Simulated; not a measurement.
# Honeycomb AlP monolayer in a perpendicular field

What dipole does a perpendicular field induce in the honeycomb AlP monolayer, and does the gap follow? A positive field points along +c.

Calculated with an electronic-structure code; plane-wave DFT, PBE-D3(BJ), built-in PAW.

Report form: the programs' logs are mostly left out.

## (1) Set-up

The cell holds 2 atoms: 1 P and 1 Al. Cell: a = 3.940 Å, b = 3.940 Å, c = 31.600 Å, α = 90.0°, β = 90.0°, γ = 120.0°. Vacuum lies along c.

## (2) Relaxation

The starting cell is a guess, so the in-plane lattice and the atoms are relaxed first, with the slab cut off from its images along the normal.

input.yaml

```yaml
crystal:
  lattice:
    - [3.94, 0.0, 0.0]
    - [-1.97, 3.4121400909, 0.0]
    - [0.0, 0.0, 31.5999999996]
  atoms:
    - { symbol: P, position: [0.6666666667, 0.3333333333, 0.4952531646] }
    - { symbol: Al, position: [0.3333333333, 0.6666666667, 0.5047468354] }
  periodic: [true, true, false]
kpoints:
  mp_grid: { grid: [12, 12, 1] }
hamiltonian:
  xc: pbe
  dispersion: d3bj
scf:
  occupations: { method: fermi_dirac, width: 0.05 }
  convergence: { dr2_threshold: 1.0e-09 }
relax:
  f_tol: 0.004
  max_steps: 90
  cell: {}
output:
  write_potential: true
  write_density: true
  volumetric_format: npy
```

Launch:

```
dft run input.yaml --threads 2 --pin off --max-ram 3072MiB --backend cpu --events-out ev --progress --plain --runs-dir out
```

Wall time 27 s (2 threads of Arm Neoverse V2, shared host); peak memory 0.52 GiB.

The steps of the relaxation:

| step | energy less that of the first step (eV) | largest force component (eV/Å) | volume (Å³) |
| --- | --- | --- | --- |
| 1 | 0.0000 | 0.1421 | 424.83 |
| 2 | -0.0067 | 0.1005 | 421.81 |
| 3 | -0.0123 | 0.0400 | 419.61 |
| 4 | -0.0154 | 0.0065 | 422.36 |
| 5 | -0.0155 | 0.0021 | 422.05 |
| 6 | -0.0156 | 0.0002 | 422.10 |
| 7* | -0.0155 | 0.0002 | 422.10 |

Relaxation steps marked * repeat the geometry before them on a plane-wave basis chosen anew for their cell, so energy and pressure can jump there.

The run keeps the 6 symmetry operations that it works with, so distortions that break them were not tested.

| cell as run | before | after | change |
| --- | --- | --- | --- |
| a (Å) | 3.940 | 3.927 | -0.3 % |
| b (Å) | 3.940 | 3.927 | -0.3 % |

The atoms that moved most (Å, along periodic axes as changes of fractional coordinates times the final cell, across vacuum about the mean position):

| atom | dx | dy | dz | length |
| --- | --- | --- | --- | --- |
| P1 | 0.000 | 0.000 | 0.149 | 0.149 |
| Al2 | 0.000 | 0.000 | -0.149 | 0.149 |

Final coordinates:

```xyz
2
Lattice="3.9273 0.0000 0.0000 -1.9637 3.4012 0.0000 0.0000 0.0000 31.6000" Properties=species:S:1:pos:R:3
P     1.9637    1.1337   15.7989
Al    0.0000    2.2674   15.8011
```

This step gave:

* gap on the k-mesh: 2.349 eV

The lattice constant a goes from 3.940 to 3.927 Å.

## (3) Single point, field 0

A sawtooth potential applies the field, turning back in the middle of the vacuum. With the dipole correction the typed value is the field outside the slab. The induced dipole is small, so the SCF threshold is tight.

The cell differs from the one that the last finished run ended in (c 31.600 → 18.002 Å).

input.yaml

```yaml
crystal:
  lattice:
    - [3.9273299039, 0.0, 0.0]
    - [-1.9636649519, 3.4011674658, 0.0]
    - [0.0, 0.0, 18.0021894927]
  atoms:
    - { symbol: P, position: [0.6666666667, 0.3333333333, 0.4999391882] }
    - { symbol: Al, position: [0.3333333333, 0.6666666667, 0.5000608118] }
kpoints:
  mp_grid: { grid: [12, 12, 1] }
  band_path:
    path: [[0, 0, 0], [0.5, 0, 0], [0.33333333, 0.33333333, 0], [0, 0, 0]]
    npoints: 16
hamiltonian:
  xc: pbe
  dispersion: d3bj
scf:
  occupations: { method: fermi_dirac, width: 0.02585 }
  convergence: { dr2_threshold: 1.0e-10 }
efield:
  axis: 3
  dipole_correction: true
  ramp_position: 0.97
  ramp_width: 0.06
  amplitude: 0
output:
  dos: { projected: true, e_range: [-6, 5] }
  write_potential: true
  write_density: true
  volumetric_format: npy
  elf: true
```

Elapsed: 5.3 s, on 2 threads; peak memory 0.38 GiB; 9.8 s of CPU time.

Numbers from this step:

```yaml
dipole_along_the_normal: 4.32e-4 e·Å
gap_along_the_path: 2.349 eV
smallest_direct_gap_along_the_path: 2.656 eV
ionisation_energy_upper_face: 5.350 eV
electron_affinity_upper_face: 3.001 eV
gap_the_smaller_of_path_and_mesh: 2.349 eV
```

Running mean over a fixed 2.7 Å (it still follows the layers) of the planar mean; the ramp of the sawtooth is left out. The electron's electrostatic potential energy less the Fermi level by z:

z (Å), electron's electrostatic potential energy less the Fermi level (eV) and a bar from the least value:
```
     2.88       4.19 ##############################
     3.31       4.19 ##############################
     3.74       4.19 ##############################
     4.18       4.19 ##############################
     4.61       4.19 ##############################
     5.04       4.18 ##############################
     5.47       4.16 ##############################
     5.90       4.11 ##############################
     6.19       4.03 #############################
     6.62       3.67 ############################
     7.06       2.61 #########################
     7.49       0.42 #################
     7.92      -2.14 ########
     8.35      -3.96 ##
     8.79      -4.63 
     9.22      -4.63 
     9.65      -3.97 ##
    10.08      -2.14 ########
    10.51       0.42 #################
    10.95       2.61 #########################
    11.38       3.67 ############################
    11.81       4.02 #############################
    12.10       4.11 ##############################
    12.53       4.16 ##############################
    12.96       4.17 ##############################
    13.39       4.18 ##############################
    13.83       4.18 ##############################
    14.26       4.18 ##############################
    14.69       4.18 ##############################
    15.12       4.18 ##############################
```

The density of states has structure finer than the step of the table below, so its rows give means over 0.2 eV, whole bins alone (the curve runs from -6 to 3.07 eV). Peaks (eV: height): -3.02: 2.47, -2.75: 3.14, -2.47: 2.51, -1.48: 3.66, 1.55: 6.32.

Table of density of states by energy, zero at the Fermi level of the run, which the smearing sets inside the gap; means over each step:

| energy (eV) | density of states (states/eV a cell) |
| --- | --- |
| -5.8 | 0.784 |
| -5.6 | 0.627 |
| -5.4 | 0.514 |
| -5.2 | 0.474 |
| -5.0 | 0.409 |
| -4.8 | 0.350 |
| -4.6 | 0.565 |
| -4.4 | 0.827 |
| -4.2 | 0.811 |
| -4.0 | 0.880 |
| -3.8 | 0.948 |
| -3.6 | 1.03 |
| -3.4 | 1.29 |
| -3.2 | 1.89 |
| -3.0 | 1.57 |
| -2.8 | 2.18 |
| -2.6 | 1.08 |
| -2.4 | 1.87 |
| -2.2 | 1.38 |
| -2.0 | 0.972 |
| -1.8 | 1.16 |
| -1.6 | 1.65 |
| -1.4 | 1.76 |
| -1.2 | 0.607 |
| -1.0 | 0 |
| -0.8 | 0 |
| -0.6 | 0 |
| -0.4 | 0 |
| -0.2 | 0 |
| 0.0 | 0 |
| 0.2 | 0 |
| 0.4 | 0 |
| 0.6 | 0 |
| 0.8 | 0 |
| 1.0 | 0 |
| 1.2 | 0.222 |
| 1.4 | 0.896 |
| 1.6 | 3.61 |
| 1.8 | 2.39 |
| 2.0 | 2.25 |
| 2.2 | 1.76 |
| 2.4 | 1.23 |
| 2.6 | 1.05 |
| 2.8 | 0.958 |

Layers: AlP from below. Projected DOS per atom against energy from the Fermi level; read off at these points:

| energy from the Fermi level (eV) | projected DOS per atom (states/eV) |
| --- | --- |
| -5.96 | 0.452 |
| -5.69 | 0.353 |
| -5.33 | 0.248 |
| -5.06 | 0.216 |
| -4.70 | 0.171 |
| -4.43 | 0.424 |
| -4.07 | 0.418 |
| -3.80 | 0.469 |
| -3.44 | 0.567 |
| -3.17 | 0.974 |
| -2.90 | 0.496 |
| -2.81 | 1.19 |
| -2.54 | 0.857 |
| -2.45 | 1.07 |
| -2.27 | 0.722 |
| -1.91 | 0.508 |
| -1.64 | 0.709 |
| -1.46 | 1.25 |
| -1.28 | 0.643 |
| -1.01 | 0 |
| -0.65 | 0 |
| -0.38 | 0 |
| -0.02 | 0 |
| 0.25 | 0 |
| 0.52 | 0 |
| 0.88 | 0 |
| 1.15 | 0.00323 |
| 1.51 | 1.49 |
| 1.60 | 1.59 |
| 1.78 | 1.08 |
| 2.14 | 0.873 |
| 2.41 | 0.528 |
| 2.77 | 0.359 |
| 3.04 | 0.503 |

Electronic bands along the path, in eV, zero at the Fermi level of the run, which the smearing sets inside the gap:

| point | band 2 | band 3 | band 4 | band 5 | band 6 | band 7 | band 8 |
| --- | --- | --- | --- | --- | --- | --- | --- |
| Γ | -3.07 | -2.11 | -2.11 | 1.22 | 3.25 | 3.40 | 3.40 |
| halfway | -4.59 | -2.69 | -2.48 | 1.79 | 3.40 | 3.59 | 4.95 |
| M | -6.45 | -3.11 | -1.48 | 1.18 | 1.45 | 5.67 | 6.13 |
| halfway | -6.34 | -3.97 | -1.35 | 1.51 | 2.63 | 5.05 | 5.70 |
| K | -6.23 | -4.67 | -1.17 | 1.50 | 4.23 | 4.75 | 5.16 |
| halfway | -4.89 | -3.20 | -2.29 | 2.89 | 3.10 | 3.37 | 4.30 |
| Γ | -3.07 | -2.11 | -2.11 | 1.22 | 3.25 | 3.40 | 3.40 |

ELF in the ca plane at fractional y = 0.333, with atoms of P within 0.2 Å of it. It is the smooth field of the valence electrons, not physical close to the nuclei.

Ten even steps from '0' (0.00) to '9' (0.84), each cell a mean:
```
00000000000000001368999997521000000000000000
00000000000000013589976898742000000000000000
00000000000000024689810599753100000000000000
00000000000000014689931799752100000000000000
00000000000000012579999998631000000000000000
00000000000000001247899986310000000000000000
00000000000000000023556542100000000000000000
00000000000000000012333331000000000000000000
00000000000000000135678764200000000000000000
```
Columns run along c (18.0 Å), rows up along a (3.9 Å). Atoms in or near the plane, at fractional coordinates: P at (0.50, 0.67).

Valence density in the ca plane at fractional y = 0.333, with atoms of P within 0.2 Å of it. It is the smooth field of the valence electrons, not physical close to the nuclei.

Ten steps, logarithmic in the rise over the least value, from '0' (0.00 e/Å³) to '9' (0.67 e/Å³), each cell a mean:
```
00000000000000001246899875310000000000000000
00000000000000001357999986421000000000000000
00000000000000001358987997421000000000000000
00000000000000001358998996421000000000000000
00000000000000001357999986420000000000000000
00000000000000001246788865310000000000000000
00000000000000000134677654210000000000000000
00000000000000000134566653210000000000000000
00000000000000001235677764210000000000000000
```
Columns run along c (18.0 Å), rows up along a (3.9 Å). Atoms in or near the plane, at fractional coordinates: P at (0.50, 0.67).

Electrostatic potential energy in the ca plane at fractional y = 0.333, with atoms of P within 0.2 Å of it. With pseudopotentials it is smooth inside the atoms' cores, unlike the true potential.

Ten even steps from '0' (-18 eV) to '9' (2 eV), each cell a mean:
```
99999999999999999998744589999999999999999999
99999999999999999998300169999999999999999999
99999999999999999996000038999999999999999999
99999999999999999997100048999999999999999999
99999999999999999998510279999999999999999999
99999999999999999999766789999999999999999999
99999999999999999998766789999999999999999999
99999999999999999998765689999999999999999999
99999999999999999998766789999999999999999999
```
Columns run along c (18.0 Å; values clipped at the 3rd and 97th percentile), rows up along a (3.9 Å). Atoms in or near the plane, at fractional coordinates: P at (0.50, 0.67).

The gap is 2.35 eV, with the valence edge 5.35 eV and the conduction edge 3.00 eV under the upper vacuum level.

## (4) Atoms held, field 0.1 V/Å

Changes to input.yaml since step 3:

```diff
@@ -24,5 +24,4 @@
   ramp_width: 0.06
-  amplitude: 0
+  amplitude: 0.1
 output:
-  dos: { projected: true, e_range: [-6, 5] }
   write_potential: true
@@ -30,2 +29 @@
   volumetric_format: npy
-  elf: true
```

It took 5.5 s on 2 threads; peak memory 0.35 GiB; 10 s of CPU time.

The dipole is 0.0230 e·Å, and the gap 2.349 eV.

## (5) Atoms held, field -0.1 V/Å

Changes to input.yaml since step 4:

```diff
@@ -24,3 +24,3 @@
   ramp_width: 0.06
-  amplitude: 0.1
+  amplitude: -0.1
 output:
```

Run time: 5.6 s. Hardware: 2 threads; peak memory 0.35 GiB.

The dipole is -0.0221 e·Å, and the gap 2.349 eV.

## (6) Response, atoms held

This step: plane-wave DFT, PBE-D3(BJ), built-in PAW; response to a field along the normal, atoms held.

The dipoles give the slope, and the difference of two potentials shows where the field is screened.

Numbers from this step:

```
equivalent conductor thickness p/(ε₀AE) : 3.052 Å
distance between the outer atoms        : 0.002189 Å
```

Dipole of the cell against applied field:

| applied field (V/Å) | dipole of the cell (e·Å) |
| --- | --- |
| -0.1000 | -0.0221 |
| 0.0000 | 4.3e-4 |
| 0.1000 | 0.0230 |

Local field over the applied field, running mean. From the potentials at -0.1 and 0.1 V/Å; running mean over 2.5 Å. The local field over applied field by z:

z (Å), local field over applied field and a bar from the least value:
```
      4.5      0.996 ##############################
      5.0      0.989 ##############################
      5.5      0.971 #############################
      6.0      0.927 ############################
      6.5      0.834 ########################
      7.0      0.680 ###################
      7.5      0.496 #############
      8.0      0.324 #######
      8.5      0.177 ##
      9.0      0.115 
      9.5      0.176 ##
     10.0      0.323 #######
     10.5      0.495 #############
     11.0      0.679 ###################
     11.5      0.833 ########################
     12.0      0.926 ############################
     12.5      0.971 #############################
     13.0      0.989 ##############################
     13.5      0.996 ##############################
```

Electrons, planar mean, per unit field. Induced electron density against z:

| z (Å) | induced electron density (e/Å³ per V/Å) |
| --- | --- |
| 4.03 | 5.2e-6 |
| 4.32 | 1.0e-5 |
| 4.61 | 2.0e-5 |
| 4.90 | 3.8e-5 |
| 5.04 | 5.2e-5 |
| 5.33 | 9.7e-5 |
| 5.62 | 1.7e-4 |
| 5.90 | 3.1e-4 |
| 6.19 | 5.3e-4 |
| 6.48 | 8.8e-4 |
| 6.77 | 0.00142 |
| 7.06 | 0.00218 |
| 7.20 | 0.00261 |
| 7.49 | 0.00342 |
| 7.78 | 0.00375 |
| 8.06 | 0.00305 |
| 8.35 | 0.00128 |
| 8.64 | -2.4e-4 |
| 8.93 | -1.8e-4 |
| 9.07 | 1.8e-4 |
| 9.36 | 2.5e-4 |
| 9.65 | -0.00128 |
| 9.94 | -0.00305 |
| 10.23 | -0.00375 |
| 10.51 | -0.00342 |
| 10.80 | -0.00261 |
| 10.95 | -0.00218 |
| 11.23 | -0.00142 |
| 11.52 | -8.8e-4 |
| 11.81 | -5.3e-4 |
| 12.10 | -3.1e-4 |
| 12.39 | -1.7e-4 |
| 12.67 | -9.7e-5 |
| 12.96 | -5.2e-5 |
| 13.11 | -3.8e-5 |
| 13.39 | -2.0e-5 |
| 13.68 | -1.0e-5 |
| 13.97 | -5.2e-6 |

The smaller of the gaps on the path and on the k-mesh, counted as 0 under 0.03 eV. The gap stays at 2.35 eV for applied field from -0.1 to 0.1 V/Å.

By hand: between -0.1 and 0.1 V/Å the dipole changes by 0.04506 e·Å, a slope of 0.2253 e·Å²/V. A perfect conductor of thickness t has p = ε₀AEt, so t = 180.95 × 0.2253 / 13.358 = 3.05 Å (e/ε₀ = 180.95 V·Å, A in Å²).

The induced dipole is that of a conductor 3.05 Å thick.

## (7) What came out

```
gap without field                          : 2.35 eV
ionisation energy, upper face              : 5.35 eV
electron affinity, upper face              : 3.00 eV
equivalent conductor thickness, atoms held : 3.05 Å
```

In words: The induced dipole equals that of a perfect conductor 3.05 Å thick, for a flat layer of atoms; an out-of-plane ε follows only once a thickness t is chosen, by 1 − 1/ε = 3.05 Å / t. The gap stays within 0.01 eV of 2.35 eV over the fields run, up to 0.1 V/Å in size. Semilocal functionals give gaps that are too small, and excitons are not included.

[Logs are printed without paths, hosts, clocks, repeated set-up lines and the standing remarks that a program may print on its own settings, such as how far it seeks lower states.]

[Hosts, paths, dates, database ids (printed as entryN), source tags and the programs' standing remarks are cut or masked in the printed files.]

[Maps of the electrostatic potential energy from the program leave out the sawtooth potential of an applied field or a dipole correction, so their vacuum need not be flat; planar profiles and work functions include it.]

[The density of states shown here was stored with 400 of the rows of the run's finer table, so its peaks can read low, often by over a quarter, or be missed, and its means over a window can be off by a tenth or more.]
